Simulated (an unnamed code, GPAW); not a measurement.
# 1T-MnI2 bilayer, AA in an electric field, part 2 of 3

Aim: the dipole that a field along the normal induces in 1T-MnI2 bilayer, AA.

GPAW 26.7.0 and the unnamed code; unnamed-code plane waves; layer without images along its normal, relaxation of atoms and in-plane cell, with D3(BJ) dispersion (the session's first sound run).

So far, upper work function (eV): step 3 (plane waves, PBE) 4.79.

### Step 4. In a field

A uniform field along the normal polarises the slab; the atoms stay fixed, so this is the electronic response alone.

The input, run.py:

```python
import json
import numpy as np
from ase import Atoms
from gpaw import GPAW, PW
from gpaw.external import ConstantElectricField

slab = Atoms(
    ['I', 'Mn', 'I', 'I', 'Mn', 'I'],
    positions=[
        [2.03756, 1.17638, 8.00000],
        [0.00000, 0.00000, 9.66533],
        [0.00000, 2.35277, 11.32509],
        [2.03756, 1.17638, 14.72515],
        [-0.00000, -0.00000, 16.38492],
        [0.00000, 2.35277, 18.05025]],
    cell=[[4.07511, -0.0, -0.0], [-2.03756, 3.52915, -0.0], [-0.0, -0.0, 26.0502]],
    pbc=[True, True, False],
    magmoms=[0.0, 4.0, 0.0, 0.0, -4.0, 0.0])

slab.calc = GPAW(mode=PW(400), xc='PBE', kpts={'size': (9, 9, 1), 'gamma': True},
                 occupations={'name': 'fermi-dirac', 'width': 0.05}, nbands='140%',
                 convergence={'density': 1e-05}, maxiter=200,
                 poissonsolver={'dipolelayer': 'xy'},
                 external=ConstantElectricField(-0.2, [0, 0, 1]),
                 symmetry={'tolerance': 1e-3}, txt='slab.txt')
result = {}
energy = slab.get_potential_energy()
fermi = slab.calc.get_fermi_level()
v = slab.calc.get_electrostatic_potential().mean((0, 1)) - fermi
n = slab.calc.get_pseudo_density().mean((0, 1))
L = slab.cell[2, 2]
z = np.arange(len(v)) * L / len(v)
low, high = slab.positions[:, 2].min(), slab.positions[:, 2].max()
below, above = np.interp([low - 5.8, high + 5.8], z, v)
slopes = [np.interp(x, z, np.gradient(v, z)) for x in (low - 5.8, high + 5.8)]
eps = np.array([[slab.calc.get_eigenvalues(k, s) for k in range(len(slab.calc.get_ibz_k_points()))]
                for s in range(slab.calc.get_number_of_spins())]) - fermi
top, bottom = eps[eps < 0].max(), eps[eps > 0].min()
dipole = slab.get_dipole_moment()[2]
print(f'energy {energy:.4f} eV, Fermi level {fermi:.4f} eV, dipole {dipole:.5f} e A')
print(f'potential 5.8 A off the faces, from the Fermi level: lower {below:.4f} eV, upper {above:.4f} eV')
print(f'slope of the potential there: lower {slopes[0]:.5f}, upper {slopes[1]:.5f} eV/A')
print(f'nearest levels on the mesh: {top:.4f} and {bottom:.4f} eV')
print('magnetic moment', round(slab.get_magnetic_moment(), 3))
result.update(energy=energy, fermi=fermi, dipole=dipole, below=below, above=above, slopes=slopes, edges=[top, bottom],
              z=z.tolist(), v=v.tolist(), n=n.tolist(), positions=slab.positions.tolist(),
              forces=slab.get_forces(apply_constraint=False).tolist(), moments=slab.get_magnetic_moments().tolist())
json.dump(result, open('result.json', 'w'))
```

On the command line:

```sh
$ OMP_NUM_THREADS=1 OPENBLAS_NUM_THREADS=1 python run.py
```

Numbers from this step:

* dipole along the normal: -0.1722 e·Å
* levels nearest the Fermi level on the mesh: -0.3604, 0.3923 eV from the Fermi level
* site moments: 0.08723, 4.251, 0.08204, -0.08553, -4.250, -0.08432 μB
* potential below the slab, the applied field's own ramp left out: 3.705 eV from the Fermi level
* potential above the slab, the applied field's own ramp left out: 5.873 eV from the Fermi level

The electrostatic potential energy of an electron (without an applied field's), less the Fermi level, planar mean by z:

```
z (Å)  electrostatic potential energy of an electron (without an applied field's), less the Fermi level, planar mean (eV)
  0.0                                                                                                                4.79
  0.5                                                                                                                3.71
  1.0                                                                                                                3.71
  1.5                                                                                                                3.71
  2.0                                                                                                                3.71
  2.5                                                                                                                3.71
  3.0                                                                                                                3.71
  3.5                                                                                                                3.71
  4.0                                                                                                                3.71
  4.5                                                                                                                3.70
  5.0                                                                                                                3.70
  5.5                                                                                                                3.67
  6.0                                                                                                                3.57
  6.5                                                                                                                3.07
  7.0                                                                                                               0.926
  7.5                                                                                                               -6.83
  8.0                                                                                                               -16.3
  8.5                                                                                                               -8.04
  9.0                                                                                                               -3.43
  9.5                                                                                                               -7.14
 10.0                                                                                                               -5.60
 10.5                                                                                                               -3.50
 11.0                                                                                                               -11.5
 11.5                                                                                                               -13.9
 12.0                                                                                                               -2.38
 12.5                                                                                                                2.91
 13.0                                                                                                                4.03
 13.5                                                                                                                3.23
 14.0                                                                                                               -1.30
 14.5                                                                                                               -12.6
 15.0                                                                                                               -12.0
 15.5                                                                                                               -3.04
 16.0                                                                                                               -4.16
 16.5                                                                                                               -6.30
 17.0                                                                                                               -2.27
 17.5                                                                                                               -5.55
 18.0                                                                                                               -14.5
 18.5                                                                                                               -6.25
 19.0                                                                                                                2.48
 19.5                                                                                                                5.07
 20.0                                                                                                                5.68
 20.5                                                                                                                5.83
 21.0                                                                                                                5.86
 21.5                                                                                                                5.87
 22.0                                                                                                                5.87
 22.5                                                                                                                5.87
 23.0                                                                                                                5.87
 23.5                                                                                                                5.87
 24.0                                                                                                                5.87
 24.5                                                                                                                5.87
 25.0                                                                                                                5.87
 25.5                                                                                                                5.87
```

Force by atom:

```
atom  x (eV/Å)  y (eV/Å)  z (eV/Å)   size
  I1     0.000     0.000    -0.091  0.091
 Mn2     0.000     0.000    -0.095  0.095
  I3     0.000     0.000     0.032  0.032
  I4     0.000     0.000     0.024  0.024
 Mn5     0.000     0.000    -0.021  0.021
  I6     0.000     0.000     0.152  0.152
```

The dipole is now -0.172 e Å, against 3.9e-4 in the run without a field.

### Step 5. In a field

run.py: that of step 4 with these lines changed.

```diff
@@ -23,3 +23,3 @@
                  poissonsolver={'dipolelayer': 'xy'},
-                 external=ConstantElectricField(-0.2, [0, 0, 1]),
+                 external=ConstantElectricField(-0.1, [0, 0, 1]),
                  symmetry={'tolerance': 1e-3}, txt='slab.txt')
```

This step gave:

| Item | Value |
| --- | --- |
| dipole along the normal | -0.08608 e·Å |
| levels nearest the Fermi level on the mesh | -0.4255, 0.4574 eV from the Fermi level |
| site moments | 0.08652, 4.251, 0.08295, -0.08469, -4.250, -0.08507 μB |
| potential below the slab, the applied field's own ramp left out | 4.246 eV from the Fermi level |
| potential above the slab, the applied field's own ramp left out | 5.330 eV from the Fermi level |

The electrostatic potential energy of an electron (without an applied field's), less the Fermi level, planar mean oscillates, so the rows of the table below give means over windows of 1 Å about each position, cut where the curve ends. Its maxima inside the range that stand out by 2 % of the span (Å: eV): 9.0: -3.00, 10.4: -2.98, 13.0: 4.04, 15.6: -2.57, 17.1: -2.34. Its minima: 8.0: -16.0, 9.7: -7.47, 11.4: -15.6, 14.7: -15.4, 16.4: -6.93, 18.0: -15.1.

Electrostatic potential energy of an electron (without an applied field's), less the Fermi level, planar mean against z; means over each step:

| z (Å) | electrostatic potential energy of an electron (without an applied field's), less the Fermi level, planar mean (eV) |
| --- | --- |
| 0 | 4.45 |
| 1 | 4.25 |
| 2 | 4.25 |
| 3 | 4.25 |
| 4 | 4.25 |
| 5 | 4.24 |
| 6 | 4.04 |
| 7 | 0.487 |
| 8 | -12.4 |
| 9 | -4.61 |
| 10 | -5.27 |
| 11 | -10.4 |
| 12 | -3.59 |
| 13 | 3.73 |
| 14 | -2.64 |
| 15 | -10.7 |
| 16 | -4.62 |
| 17 | -3.94 |
| 18 | -11.5 |
| 19 | 0.917 |
| 20 | 5.07 |
| 21 | 5.32 |
| 22 | 5.33 |
| 23 | 5.33 |
| 24 | 5.33 |
| 25 | 5.33 |

Force by atom:

| atom | x (eV/Å) | y (eV/Å) | z (eV/Å) | size |
| --- | --- | --- | --- | --- |
| I1 | 0.000 | 0.000 | -0.106 | 0.106 |
| Mn2 | 0.000 | 0.000 | -0.066 | 0.066 |
| I3 | 0.000 | 0.000 | 0.018 | 0.018 |
| I4 | 0.000 | 0.000 | 0.011 | 0.011 |
| Mn5 | 0.000 | 0.000 | 0.007 | 0.007 |
| I6 | 0.000 | 0.000 | 0.136 | 0.136 |

The dipole is now -0.0861 e Å, against 3.9e-4 in the run without a field.

### Step 6. In a field

run.py: that of step 5 with these lines changed.

```diff
@@ -23,3 +23,3 @@
                  poissonsolver={'dipolelayer': 'xy'},
-                 external=ConstantElectricField(-0.1, [0, 0, 1]),
+                 external=ConstantElectricField(-0.05, [0, 0, 1]),
                  symmetry={'tolerance': 1e-3}, txt='slab.txt')
```

The electrostatic potential energy of an electron (without an applied field's), less the Fermi level, planar mean oscillates, so the rows of the table below give means over windows of 1 Å about each position, cut where the curve ends. Its maxima inside the range that stand out by 2 % of the span (Å: eV): 9.0: -2.84, 10.4: -2.88, 13.0: 4.04, 15.6: -2.67, 17.1: -2.51. Its minima: 8.0: -15.8, 9.7: -7.34, 11.4: -15.6, 14.7: -15.4, 16.4: -7.07, 18.0: -15.3.

Table of electrostatic potential energy of an electron (without an applied field's), less the Fermi level, planar mean by z; means over each step:

```
z (Å)  electrostatic potential energy of an electron (without an applied field's), less the Fermi level, planar mean (eV)
    0                                                                                                                4.62
    1                                                                                                                4.52
    2                                                                                                                4.52
    3                                                                                                                4.52
    4                                                                                                                4.52
    5                                                                                                                4.51
    6                                                                                                                4.31
    7                                                                                                               0.737
    8                                                                                                               -12.1
    9                                                                                                               -4.45
   10                                                                                                               -5.15
   11                                                                                                               -10.4
   12                                                                                                               -3.56
   13                                                                                                                3.73
   14                                                                                                               -2.67
   15                                                                                                               -10.7
   16                                                                                                               -4.74
   17                                                                                                               -4.10
   18                                                                                                               -11.7
   19                                                                                                               0.669
   20                                                                                                                4.81
   21                                                                                                                5.04
   22                                                                                                                5.06
   23                                                                                                                5.06
   24                                                                                                                5.06
   25                                                                                                                5.06
```

### Step 7. In a field

run.py: that of step 6 with these lines changed.

```diff
@@ -23,3 +23,3 @@
                  poissonsolver={'dipolelayer': 'xy'},
-                 external=ConstantElectricField(-0.05, [0, 0, 1]),
+                 external=ConstantElectricField(0.05, [0, 0, 1]),
                  symmetry={'tolerance': 1e-3}, txt='slab.txt')
```

Table of electrostatic potential energy of an electron (without an applied field's), less the Fermi level, planar mean by z:

| z (Å) | electrostatic potential energy of an electron (without an applied field's), less the Fermi level, planar mean (eV) |
| --- | --- |
| 0.0 | 4.79 |
| 0.5 | 5.06 |
| 1.0 | 5.06 |
| 1.5 | 5.06 |
| 2.0 | 5.06 |
| 2.5 | 5.06 |
| 3.0 | 5.06 |
| 3.5 | 5.06 |
| 4.0 | 5.06 |
| 4.5 | 5.06 |
| 5.0 | 5.05 |
| 5.5 | 5.02 |
| 6.0 | 4.90 |
| 6.5 | 4.38 |
| 7.0 | 2.18 |
| 7.5 | -5.67 |
| 8.0 | -15.2 |
| 8.5 | -7.11 |
| 9.0 | -2.61 |
| 9.5 | -6.43 |
| 10.0 | -4.99 |
| 10.5 | -3.00 |
| 11.0 | -11.1 |
| 11.5 | -13.7 |
| 12.0 | -2.22 |
| 12.5 | 2.98 |
| 13.0 | 4.04 |
| 13.5 | 3.17 |
| 14.0 | -1.44 |
| 14.5 | -12.8 |
| 15.0 | -12.3 |
| 15.5 | -3.52 |
| 16.0 | -4.76 |
| 16.5 | -7.00 |
| 17.0 | -3.07 |
| 17.5 | -6.47 |
| 18.0 | -15.6 |
| 18.5 | -7.40 |
| 19.0 | 1.23 |
| 19.5 | 3.76 |
| 20.0 | 4.35 |
| 20.5 | 4.48 |
| 21.0 | 4.51 |
| 21.5 | 4.51 |
| 22.0 | 4.52 |
| 22.5 | 4.52 |
| 23.0 | 4.52 |
| 23.5 | 4.52 |
| 24.0 | 4.52 |
| 24.5 | 4.52 |
| 25.0 | 4.52 |
| 25.5 | 4.52 |

### Step 8. In a field

run.py: that of step 7 with these lines changed.

```diff
@@ -23,3 +23,3 @@
                  poissonsolver={'dipolelayer': 'xy'},
-                 external=ConstantElectricField(0.05, [0, 0, 1]),
+                 external=ConstantElectricField(0.1, [0, 0, 1]),
                  symmetry={'tolerance': 1e-3}, txt='slab.txt')
```

The dipole is now 0.0861 e Å, against 3.9e-4 in the run without a field.

### Step 9. In a field

run.py: that of step 8 with these lines changed.

```diff
@@ -23,3 +23,3 @@
                  poissonsolver={'dipolelayer': 'xy'},
-                 external=ConstantElectricField(0.1, [0, 0, 1]),
+                 external=ConstantElectricField(0.2, [0, 0, 1]),
                  symmetry={'tolerance': 1e-3}, txt='slab.txt')
```

The dipole is now 0.172 e Å, against 3.9e-4 in the run without a field.

(Part 2 of 3 ends here.)

[Logs are printed without paths, hosts, clocks, repeated set-up lines and the standing remarks that a program may print on its own settings, such as how far it seeks lower states.]

[Hosts, paths, dates, database ids (printed as entryN), source tags and the programs' standing remarks are cut or masked in the printed files.]
